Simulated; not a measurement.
**Simulated STM of Pb(100)-c(2x2)-N, bridge site**

Wanted: filled- and empty-state images of Pb(100)-c(2x2)-N, bridge site.

Method: plane-wave DFT, PBE, built-in PAW, in the first sound run; inputs show where later runs differ.

**1. The starting structure**

The cell holds 9 atoms: 8 Pb and 1 N. Its edges and angles: a = 4.950 Å, b = 4.950 Å, c = 25.779 Å, α = 90.0°, β = 90.0°, γ = 90.0°. Vacuum lies along c.

**2. Relaxation**

The structure is relaxed first, because levels and dipoles at a surface follow the positions of the outer atoms.

Contents of input.yaml:

```yaml
crystal:
  lattice:
    - [4.95, 0.0, 0.0]
    - [0.0, 4.95, 0.0]
    - [0.0, 0.0, 25.7794162949]
  atoms:
    - { symbol: Pb, position: [0.0, 0.5, 0.3297204212] }
    - { symbol: Pb, position: [0.5, 0.0, 0.3297204212] }
    - { symbol: Pb, position: [0.0, 0.0, 0.4257272498] }
    - { symbol: Pb, position: [0.5, 0.5, 0.4257272498] }
    - { symbol: Pb, position: [0.0, 0.5, 0.5217340783] }
    - { symbol: Pb, position: [0.5, 0.0, 0.5217340783] }
    - { symbol: Pb, position: [0.0, 0.0, 0.6177409068] }
    - { symbol: Pb, position: [0.5, 0.5, 0.6177409068] }
    - { symbol: "N", position: [0.25, 0.75, 0.6702795788] }
kpoints:
  mp_grid: { grid: [6, 6, 1] }
hamiltonian:
  xc: pbe
scf:
  occupations: { method: fermi_dirac, width: 0.1 }
  convergence: { dr2_threshold: 1.0e-08 }
efield:
  axis: 3
  dipole_correction: true
  ramp_position: 0.97
  ramp_width: 0.06
relax:
  f_tol: 0.015
  max_steps: 90
  constraints: [{ sites: [0, 1, 2, 3] }]
output:
  write_potential: true
  write_density: true
  volumetric_format: npy
```

The run is started by

```
> dft run input.yaml --threads 4 --pin off --max-ram 6144MiB --backend cpu --events-out ev --progress --plain --runs-dir out
```

Then come: images and spectra; another functional: hamiltonian.xc = "lda"; another functional: hamiltonian.xc = "r2scan"; varying the input; A changed input. Settings of the main run: cutoff 420 eV, 12×12×1 k-mesh, Fermi-Dirac occupations, smearing width 0.05 eV, surface Pb(100)-c(2x2)-N, bridge site, biases (-0.05, -0.4, -1.2, 0.05, 0.4, 1.2) V, heights (3.5) Å.

**Question.** What will these runs give for the filled states, sample bias -1.2 V, setpoint the mean density at 3.5 Å; and empty states, sample bias +0.05 V, setpoint the mean density at 3.5 Å?

An odd count of 117 valence electrons without spin polarisation leaves states at the Fermi level. The bright spots lie over a site between the upper atoms or, by bias and height, over N in the filled states and over a point to the side of N or, by bias and height, over N in the empty states, with corrugations from 0.31 to 0.80 Å. Between 3 and 5 Å the density falls as exp(−2κz) with κ from 1.24 to 1.42 Å⁻¹, so the current drops by a factor of 12 to 17 per ångström.

| Item | Value |
| --- | --- |
| work function | 5.51 eV |
| filled states, sample bias -0.05 V, setpoint the mean density at 3.5 Å | corrugation 0.58 Å, highest 1.2 Å off the nearest upper atom (N) |
| filled states, sample bias -0.4 V, setpoint the mean density at 3.5 Å | corrugation 0.58 Å, highest over N |
| filled states, sample bias -1.2 V, setpoint the mean density at 3.5 Å | corrugation 0.80 Å, highest over N |
| empty states, sample bias +0.05 V, setpoint the mean density at 3.5 Å | corrugation 0.31 Å, highest 1.0 Å off the nearest upper atom (N) |
| empty states, sample bias +0.4 V, setpoint the mean density at 3.5 Å | corrugation 0.35 Å, highest over N |

Windows of 0.1 eV or less hold few states of the mesh, so their images are sensitive to sampling. The Tersoff-Hamann model takes an s-wave tip and leaves out forces between tip and sample. The in-plane cell was held at the value typed in, not relaxed. Spin-orbit coupling is left out, which matters for the bands of elements this heavy.

Wall times in the study that this comes from, which may hold more runs than are used here (Pb8N, 9 atoms), all on 4 threads of Intel Xeon 6975P-C (Granite Rapids), shared host:

| run | level | k-mesh | cutoff | wall time |
| --- | --- | --- | --- | --- |
| relaxation of atoms | PBE | 6×6×1 | 420 eV | 26 s |
| SCF and DOS | PBE | 12×12×1 | 420 eV | 36 s |
| SCF | LDA | 12×12×1 | 420 eV | 34 s |
| SCF | r2SCAN | 12×12×1 | 500 eV | 66 s |
| SCF (altered settings) | PBE | 3×3×1 | 420 eV | 3.6 s |
| SCF (ended with an error) | PBE | 12×12×1 | – | 0.02 s |

[Logs are printed without paths, hosts, clocks, repeated set-up lines and the standing remarks that a program may print on its own settings, such as how far it seeks lower states.]

[Hosts, paths, dates, database ids (printed as entryN), source tags and the programs' standing remarks are cut or masked in the printed files.]
